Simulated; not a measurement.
# GeCl2 (model cell, started as CdI2 type): following an unstable mode, part 2 of 2

Which phase does GeCl2 (model cell, started as CdI2 type) fall into along its unstable mode, and how much energy does it gain?

DFT PBEsol, scalar-relativistic, plane waves, PAW.

So far, highest frequency on the path or at a solved wavevector (cm⁻¹): step 2 (response at finite wavevector) 259. Also lowest frequency on the path (cm⁻¹): step 2 -88.9.

The structure was built from a prototype and need not be the compound's stable phase.

### Step 5. Energy along the mode, all amplitudes (two of the runs are shown above)

An imaginary frequency means negative curvature, so the energy should fall and then rise again as anharmonic terms take over.

This step gave:

```yaml
depth_at_the_lowest_point_sampled: 7.692 meV/atom
largest_atomic_shift_at_that_point: 0.22 Å
```

The energy from the parent by largest atomic shift:

```tsv
largest atomic shift (Å)	energy from the parent (meV/atom)
0.000	0
0.040	-0.463
0.080	-1.76
0.140	-4.65
0.220	-7.69
0.320	-2.32
0.450	41.5
```

Displacement at unit largest shift by atom:

```tsv
atom	x (Å)	y (Å)	z (Å)	size
Ge1	0.00	0.00	-0.29	0.29
Ge2	0.00	0.00	0.00	0.00
Ge3	0.00	0.00	0.29	0.29
Cl4	-0.50	0.87	0.00	1.00
Cl5	1.00	0.00	0.00	1.00
Cl6	-0.50	-0.87	0.00	1.00
Cl7	-1.00	0.00	0.00	1.00
Cl8	0.50	-0.87	0.00	1.00
Cl9	0.50	0.87	0.00	1.00
```

The lowest of the steps tried is at 0.22 Å, 7.69 meV/atom below the parent; the bottom of the well need not coincide with a step.

### Step 6. Relaxing from the distorted cell

Starting from the lowest point found, all atoms and the cell are let go, so that strain and other modes of the same symmetry can join in.

input.yaml

```yaml
crystal:
  lattice:
    - [0.0, 0.0, -6.293730571]
    - [0.0, -6.6718754365, 0.0]
    - [-5.7780136189, -3.3359377183, 0.0]
  atoms:
    - { symbol: Ge, position: [1.0102947312, 0.6666669577, 0.6666663756] }
    - { symbol: Ge, position: [0.999999751, 0.3333333333, 0.3333333333] }
    - { symbol: Ge, position: [0.9897047709, 0.999999709, 1.000000291] }
    - { symbol: Cl, position: [0.7668500853, 0.2952589065, 0.6857034091] }
    - { symbol: Cl, position: [0.766850072, 1.0190360518, 0.2952589064] }
    - { symbol: Cl, position: [0.7668500786, 0.6857057323, 1.0190363032] }
    - { symbol: Cl, position: [0.233149928, 0.6476299242, 0.3714077602] }
    - { symbol: Cl, position: [0.2331499147, 0.3714077602, -0.0190381236] }
    - { symbol: Cl, position: [0.2331499214, -0.019038375, 0.6476296728] }
kpoints:
  mp_grid: { grid: [4, 6, 6] }
hamiltonian:
  xc: pbesol
scf:
  occupations: { method: fixed }
output:
  forces: true
  stress: true
  eigenvalues: true
  write_density: true
  write_potential: true
  elf: true
  volumetric_format: npy
relax:
  adjacent_minimum: "off"
  f_tol: 0.002
  max_steps: 120
  cell: { stress_tol: 0.03 }
```

Command:

```console
dft run input.yaml --threads 4 --pin off --max-ram 7168MiB --backend cpu --events-out ev --progress --plain --runs-dir out
```

Numbers of over 12 decimals in the logs are rounded to 6 here.

The log of the run:

```text
[...]
Crystal: 9 atoms, lattice volume = 242.624 Å³
Basis set: ecut = 420 eV, 4725 PW (Γ), exchange–correlation on 90×90×90 points (8 copies of the dense FFT grid, shifted against one another)
Bands: 51, of which v1, the nominal top of the filled ones, is band 42 counted from 1 (41 counted from 0)
Symmetry: 6 space group operations
[...]
k-points: 30 of 144
[...]
SCF iter   1: F=—  HF=-19132.195183 eV  |F-HF|=—  |Δ(HF+E_count)|=         —  Δρ=3.91e-3  dr2=6.74e-2  ethr=1.77e-3  ⟨swp⟩=5.0  Hψ=5077  notcnv=0  defer=192
[...]
SCF iter   7: F=-19132.176838 eV  HF=-19132.176838 eV  |F-HF|=6.23e-8  |Δ(HF+E_count)|=   7.96e-7  Δρ=4.08e-6  dr2=7.37e-8  ethr=1.19e-10  ⟨swp⟩=14.5  Hψ=11840  notcnv=0
SCF 1 converged in 7 iterations: F = -19132.176838 eV  dr2 = 7.37e-8
[...]
relax step   1: F+E_penalty+E_count = -19132.17683782 eV  Δ(F+E_penalty+E_count) = +0.000e0 eV  max|allowed force component| = 1.379e-1 eV/Å  Δτ_max = 0.0000 Å  P = +0.772 GPa  Ω = 242.624 Å³  (7 SCF iters, dr2 threshold 1.00e-7 eV, accepted)
Crystal: 9 atoms, lattice volume = 250.206 Å³
Basis set: ecut = 420 eV, 4917 PW (Γ), exchange–correlation on 90×90×90 points (8 copies of the dense FFT grid, shifted against one another)
[...]
iter 1 solved again at ethr=5.38e-5 eV; its pass at ethr=3.10e-3 eV (dr2=4.52e-2 eV) is discarded
[...]
SCF iter   7: F=-19132.228227 eV  HF=-19132.228227 eV  |F-HF|=2.58e-7  |Δ(HF+E_count)|=   2.93e-6  Δρ=7.98e-6  dr2=2.42e-7  ethr=1.07e-9  ⟨swp⟩=14.1  Hψ=13725  notcnv=0
SCF 2 converged in 7 iterations: F = -19132.228227 eV  dr2 = 2.42e-7
[...]
relax step   2: F+E_penalty+E_count = -19132.22822710 eV  Δ(F+E_penalty+E_count) = -5.139e-2 eV  max|allowed force component| = 1.088e-1 eV/Å  Δτ_max = 0.0783 Å  P = -0.241 GPa  Ω = 250.206 Å³  energy of the carried Pulay correction = -3.929e-4 eV  (7 SCF iters, dr2 threshold 9.00e-7 eV, accepted)
Crystal: 9 atoms, lattice volume = 254.177 Å³
Basis set: ecut = 420 eV, 4965 PW (Γ), exchange–correlation on 90×90×90 points (8 copies of the dense FFT grid, shifted against one another)
[...]
SCF iter   7: F=-19132.238794 eV  HF=-19132.238794 eV  |F-HF|=9.25e-8  |Δ(HF+E_count)|=   1.01e-6  Δρ=3.67e-6  dr2=8.05e-8  ethr=8.80e-10  ⟨swp⟩=9.0  Hψ=11027  notcnv=0
SCF 3 converged in 7 iterations: F = -19132.238794 eV  dr2 = 8.05e-8
relax step   3: F+E_penalty+E_count = -19132.23879433 eV  Δ(F+E_penalty+E_count) = -1.057e-2 eV  max|allowed force component| = 2.586e-1 eV/Å  Δτ_max = 0.1260 Å  P = -0.327 GPa  Ω = 254.177 Å³  energy of the carried Pulay correction = -5.939e-4 eV  (7 SCF iters, dr2 threshold 7.39e-7 eV, accepted)
[...]
relax step   4: F+E_penalty+E_count = -19132.24762970 eV  Δ(F+E_penalty+E_count) = -8.835e-3 eV  max|allowed force component| = 1.417e-1 eV/Å  Δτ_max = 0.0481 Å  P = -0.143 GPa  Ω = 253.319 Å³  energy of the carried Pulay correction = -5.507e-4 eV  (6 SCF iters, dr2 threshold 9.00e-7 eV, accepted)
[...]
relax step   5: F+E_penalty+E_count = -19132.25416817 eV  Δ(F+E_penalty+E_count) = -6.538e-3 eV  max|allowed force component| = 9.020e-2 eV/Å  Δτ_max = 0.0278 Å  P = -0.107 GPa  Ω = 252.372 Å³  energy of the carried Pulay correction = -5.029e-4 eV  (5 SCF iters, dr2 threshold 9.00e-7 eV, accepted)
[...]
relax step   6: F+E_penalty+E_count = -19132.26149771 eV  Δ(F+E_penalty+E_count) = -7.330e-3 eV  max|allowed force component| = 7.108e-2 eV/Å  Δτ_max = 0.0499 Å  P = +0.205 GPa  Ω = 252.581 Å³  energy of the carried Pulay correction = -5.135e-4 eV  (7 SCF iters, dr2 threshold 5.08e-7 eV, accepted)
[...]
relax step   7: F+E_penalty+E_count = -19132.26272495 eV  Δ(F+E_penalty+E_count) = -1.227e-3 eV  max|allowed force component| = 1.306e-2 eV/Å  Δτ_max = 0.0086 Å  P = -0.022 GPa  Ω = 253.137 Å³  energy of the carried Pulay correction = -5.416e-4 eV  (5 SCF iters, dr2 threshold 3.16e-7 eV, accepted)
[...]
relax step   8: F+E_penalty+E_count = -19132.26293521 eV  Δ(F+E_penalty+E_count) = -2.103e-4 eV  max|allowed force component| = 4.743e-3 eV/Å  Δτ_max = 0.0030 Å  P = -0.009 GPa  Ω = 252.419 Å³  energy of the carried Pulay correction = -5.053e-4 eV  (6 SCF iters, dr2 threshold 1.07e-8 eV, accepted)
[...]
relax step   9: F+E_penalty+E_count = -19132.26302268 eV  Δ(F+E_penalty+E_count) = -8.746e-5 eV  max|allowed force component| = 9.633e-4 eV/Å  Δτ_max = 0.0042 Å  P = +0.002 GPa  Ω = 251.677 Å³  energy of the carried Pulay correction = -4.677e-4 eV  (7 SCF iters, dr2 threshold 1.41e-9 eV, accepted)
Basis set: ecut = 420 eV, 4941 PW (Γ), exchange–correlation on 90×96×96 points (8 copies of the dense FFT grid, shifted against one another)
[...]
SCF iter   8: F=-19132.263558 eV  HF=-19132.263558 eV  |F-HF|=1.46e-11  |Δ(HF+E_count)|=  8.40e-10  Δρ=7.30e-8  dr2=1.09e-11  ethr=1.00e-12  ⟨swp⟩=10.6  Hψ=8844  notcnv=0
SCF 10 converged in 8 iterations: F = -19132.263558 eV  dr2 = 1.09e-11
relax step  10: F+E_penalty+E_count = -19132.26355832 eV  Δ(F+E_penalty+E_count) = -5.356e-4 eV  max|allowed force component| = 9.294e-4 eV/Å  Δτ_max = 0.0000 Å  P = +0.005 GPa  Ω = 251.677 Å³  stress off target by 5.17e-3 GPa  SCF on the basis re-selected at this cell (its energy is not comparable with the rows above)  (8 SCF iters)
basis re-selected at this cell: Δ(F+E_penalty+E_count) = -5.356e-4 eV, ΔP = +0.002 GPa vs the last step (what re-selecting the basis moved, of the pressure what is left beyond the Pulay correction that the steps carried, after the strain that the cell walked since its last selection, with what the two solves' SCF thresholds leave and, on support functions, any second-order correction that the steps lacked; it is no measure of the basis error at this ecutwfc). The dense FFT grid was sized anew with the basis: this SCF ran on 45×48×48 points, the steps before it on 45×45×45, so part of this shift can come from that change (see relax.cell in the input reference). [rest of the remark cut]
SCF converged after 8 iterations
Free energy (F): -19132.263558 eV
[...]
Internal energy: -19132.263558 eV  (E = F + TS)
E sigma→0 (E₀):  -19132.263558 eV
Fermi energy:    2.264299 eV
[...]
--- Forces (eV/Å), atoms counted from 1 ---
  atom   1  Ge     0.00000000    -0.00000000     0.00038607
  atom   2  Ge    -0.00000000     0.00000000    -0.00000000
  atom   3  Ge    -0.00000000     0.00000000    -0.00038607
  atom   4  Cl    -0.00081379    -0.00044928     0.00091239
  atom   5  Cl     0.00001781     0.00092941     0.00091239
  atom   6  Cl     0.00079599    -0.00048012     0.00091239
  atom   7  Cl    -0.00001781    -0.00092941    -0.00091239
  atom   8  Cl     0.00081379     0.00044928    -0.00091239
  atom   9  Cl    -0.00079599     0.00048012    -0.00091239
  max |Σ_I F_I| component: 2.33e-18 eV/Å
--- Stress (GPa, compression-positive) ---
        0.005168      -0.000000       0.000000
        0.000000       0.005168      -0.000000
        0.000000      -0.000000       0.003230
  P = ⅓ Tr σ = 0.0045 GPa (0.045 kbar)
--- Band table (eV; the first three rows and the last of 30) ---
  k-point 0: bands = [... 38 lower, 0.6338, 1.2602, 2.0311, 2.0929, 5.0897, 6.4095, 6.4095, 7.1002, ... 5 higher]
  k-point 1: bands = [... 38 lower, 0.6985, 1.6374, 2.0042, 2.0743, 5.3207, 6.2453, 6.4692, 6.8396, ... 5 higher]
  k-point 2: bands = [... 38 lower, 0.7677, 1.8324, 1.9584, 2.1502, 5.7728, 6.1026, 6.3775, 6.5822, ... 5 higher]
  k-point 29: bands = [... 38 lower, 0.6540, 1.7499, 1.7499, 2.0981, 5.8252, 6.1828, 6.1828, 6.9942, ... 5 higher]
--- Relaxed structure (9 steps of the walk, 9 accepted, 1 SCFs on fresh bases) ---
  F+E_penalty+E_count = -19132.26355832 eV   max|allowed force component| = 9.294e-4 eV/Å   (the final SCF, on the basis selected at the relaxed cell)
  cell:  # Å, volume = 251.6774 Å³
    - [0, 0, -6.166041]
    - [2.970425187982161e-11, -6.865206, 0]
    - [-5.945443, -3.432603, 0]
  atoms:
    - { symbol: Ge, position: [1.000869, 0.666667, 0.666667] }
    - { symbol: Ge, position: [1.000000, 0.333333, 0.333333] }
    - { symbol: Ge, position: [0.999131, 1.000000, 1.000000] }
    - { symbol: Cl, position: [0.769472, 0.263058, 0.691452] }
    - { symbol: Cl, position: [0.769472, 1.045491, 0.263058] }
    - { symbol: Cl, position: [0.769472, 0.691452, 1.045491] }
    - { symbol: Cl, position: [0.230528, 0.621176, 0.403609] }
    - { symbol: Cl, position: [0.230528, 0.403609, -0.024785] }
    - { symbol: Cl, position: [0.230528, -0.024785, 0.621176] }
```

The job ended after 71 s (4 threads of Arm Neoverse V1, shared host; peak memory 0.82 GiB; 4.6 min of CPU time).

Step by step:

```tsv
step	energy less that of the first step (eV)	largest force component (eV/Å)	pressure (GPa)	volume (Å³)
1	0.0000	0.1379	0.77	242.62
2	-0.0514	0.1088	-0.24	250.21
3	-0.0620	0.2586	-0.33	254.18
4	-0.0708	0.1417	-0.14	253.32
5	-0.0773	0.0902	-0.11	252.37
6	-0.0847	0.0711	0.21	252.58
7	-0.0859	0.0131	-0.02	253.14
8	-0.0861	0.0047	-0.01	252.42
9	-0.0862	0.0010	0.00	251.68
10*	-0.0867	0.0009	0.00	251.68
```

Relaxation steps marked * repeat the geometry before them on a plane-wave basis chosen anew for their cell, so energy and pressure can jump there.

The run keeps the 6 symmetry operations that it works with, so distortions that break them were not tested.

```tsv
cell as run	before	after	change
a (Å)	6.294	6.166	-2.0 %
b (Å)	6.672	6.865	+2.9 %
c (Å)	6.672	6.865	+2.9 %
volume (Å³/atom)	26.96	27.96	+3.7 %
```

The atoms that moved most (Å, as changes of fractional coordinates times the final cell):

```tsv
atom	dx	dy	dz	length
Cl5	0.191	-0.071	-0.016	0.205
Cl8	0.034	-0.201	0.016	0.205
Cl7	-0.191	0.071	0.016	0.205
Cl4	-0.034	0.201	-0.016	0.205
Cl9	0.157	0.130	0.016	0.205
Cl6	-0.157	-0.130	-0.016	0.205
Ge3	0.000	0.000	-0.058	0.058
Ge1	0.000	0.000	0.058	0.058
```

Final coordinates:

```xyz
9
Lattice="0.0000 0.0000 -6.1660 0.0000 -6.8652 0.0000 -5.9454 -3.4326 0.0000" Properties=species:S:1:pos:R:3 pbc="T T T"
Ge   -3.9636   -6.8652   -6.1714
Ge   -1.9818   -3.4326   -6.1660
Ge   -5.9454  -10.2978   -6.1607
Cl   -4.1110   -4.1794   -4.7446
Cl   -1.5640   -8.0805   -4.7446
Cl   -6.2159   -8.3357   -4.7446
Cl   -2.3996   -5.6499   -1.4214
Cl    0.1474   -2.6858   -1.4214
Cl   -3.6932   -1.9621   -1.4214
```

Numbers from this step:

```yaml
pressure: 0.004522 GPa
gap_on_the_k_mesh: 2.676 eV
volume_per_atom: 27.96 Å³
```

Valence density in the ac plane at fractional y = 0.667, with atoms of Ge and Cl within 0.2 Å of it. It is the smooth field of the valence electrons, not physical close to the nuclei.

Values in e/Å³, 10 rows by 16 columns, each cell a mean:
```
 0  0  0  0  0  0  0  0  0  0  0  1  1  1  0  0
 0  0  0  0  0  0  0  0  0  0  0  0  0  0  0  0
10  2  0  0  0  0  0  0  0  0  0  0  0  0  1  5
24  4  1  0  0  0  0  0  0  0  0  0  0  0  1 12
 1  1  0  1  0  0  0  0  0  0  0  0  0  0  0  1
 0  1  1  1  1  1  0  0  0  0  0  0  0  0  0  0
 0  0  1  2  2  1  0  0  0  0  0  0  0  0  0  0
 0  0  0  1  0  0  0  0  0  0  0  0  0  0  0  0
 0  0  0  0  0  0  0  0  0  0  1  1  1  1  1  0
 0  0  0  0  0  0  0  0  0  0  1  2  1  2  1  0
```
Columns run along a (6.2 Å), rows up along c (6.9 Å). Atoms in or near the plane, at fractional coordinates: Ge at (0.00, 0.67), Cl at (0.77, 0.05).

ELF in the ac plane at fractional y = 0.667, with atoms of Ge and Cl within 0.2 Å of it. It is the smooth field of the valence electrons, not physical close to the nuclei.

Ten even steps from '0' (0.00) to '9' (0.89), each cell a mean:
```
10000000038999985
00011000015788741
21111000001333222
43211000000001455
12210000000015753
01210000000048740
01321000000037751
33344431000015764
34688875100001454
36899997300000012
48977998400000001
48988998300000000
27999996100122100
03788862003677630
00245420027999973
10000000059998986
20000000169975797
20000000169987897
```
Columns run along a (6.2 Å), rows up along c (6.9 Å). Atoms in or near the plane, at fractional coordinates: Ge at (0.00, 0.67), Cl at (0.77, 0.05).

Electrostatic potential energy in the ac plane at fractional y = 0.667, with atoms of Ge and Cl within 0.2 Å of it. With pseudopotentials it is smooth inside the atoms' cores, unlike the true potential.

Ten even steps from '_' (-43 eV) to '@' (9 eV), each cell a mean:
```
@@@@@@@@@@@@@@@@@@@@@@%%++==**%%@@
@@@@@@@@@@@@@@@@@@@@@@@@@@%%@@@@@@
%%%%@@@@@@@@@@@@@@@@@@@@@@@@@@@@%%
++**%%@@@@@@@@@@@@@@@@@@@@@@@@##**
..--**%%@@@@@@@@@@@@@@@@@@@@%%++::
__..==%%@@@@@@@@@@@@@@@@@@@@##--__
__::++%%@@@@@@@@@@@@@@@@@@@@##==..
--==##%%@@@@@@@@@@@@@@@@@@@@%%**==
####%%####%%@@@@@@@@@@@@@@@@@@%%##
@@%%**--::++%%@@@@@@@@@@@@@@@@@@@@
@@%%--____..##@@@@@@@@@@@@@@@@@@@@
@@%%==____::##@@@@@@@@@@@@@@@@@@@@
@@@@##==--**%%@@@@@@@@@@@@@@@@@@@@
@@@@@@%%%%@@@@@@@@@@@@@@@@@@@@@@@@
@@@@@@@@@@@@@@@@@@@@@@%%##**##%%@@
@@@@@@@@@@@@@@@@@@@@@@**..__::##@@
@@@@@@@@@@@@@@@@@@@@%%--______++@@
@@@@@@@@@@@@@@@@@@@@%%==____..**@@
```
Columns run along a (6.2 Å; values clipped at the 3rd and 97th percentile), rows up along c (6.9 Å). Atoms in or near the plane, at fractional coordinates: Ge at (0.00, 0.67), Cl at (0.77, 0.05).

The distorted start has space group P-3; the relaxation ends in P-3.

### Step 7. What came out

```
unstable mode of the parent                                                      : q = (0.333, 0.333, 0), 80i cm⁻¹
depth at the lowest point sampled                                                : 7.69 meV/atom
largest atomic shift at that point                                               : 0.22 Å
space group reached (within 0.01 Å)                                              : P-3
energy gained over the parent (first relaxation, on the mesh of the frozen mode) : 17.3 meV/atom
volume per atom, phase reached                                                   : 28.0 Å³
gap on the k-mesh, phase reached                                                 : 2.68 eV
```

**Reading.** Along this mode the structure falls into P-3, 17.3 meV/atom below the parent. At the parent's cell the well is 7.692 meV/atom deep on the steps tried, with its lowest point at a shift of 0.22 Å. Relaxing atoms and cell changes the gain by +9.64 meV/atom against the lowest step (energies at zero smearing). The modes of the phase reached were not computed on this path. Of the 2 patterns followed to their end from this parent, this one reaches the lowest energy. Each path keeps the symmetry of its pattern, so a lower phase may lie along a pattern not tried. The program warns that the interpolation holds no quadrupole term, so branches close to Γ can be off in this crystal. The starting cell was built on a prototype and not taken from a measurement, so the phase need not exist.

[Logs are printed without paths, hosts, clocks, repeated set-up lines and the standing remarks that a program may print on its own settings, such as how far it seeks lower states.]

[Hosts, paths, dates, database ids (printed as entryN), source tags and the programs' standing remarks are cut or masked in the printed files.]
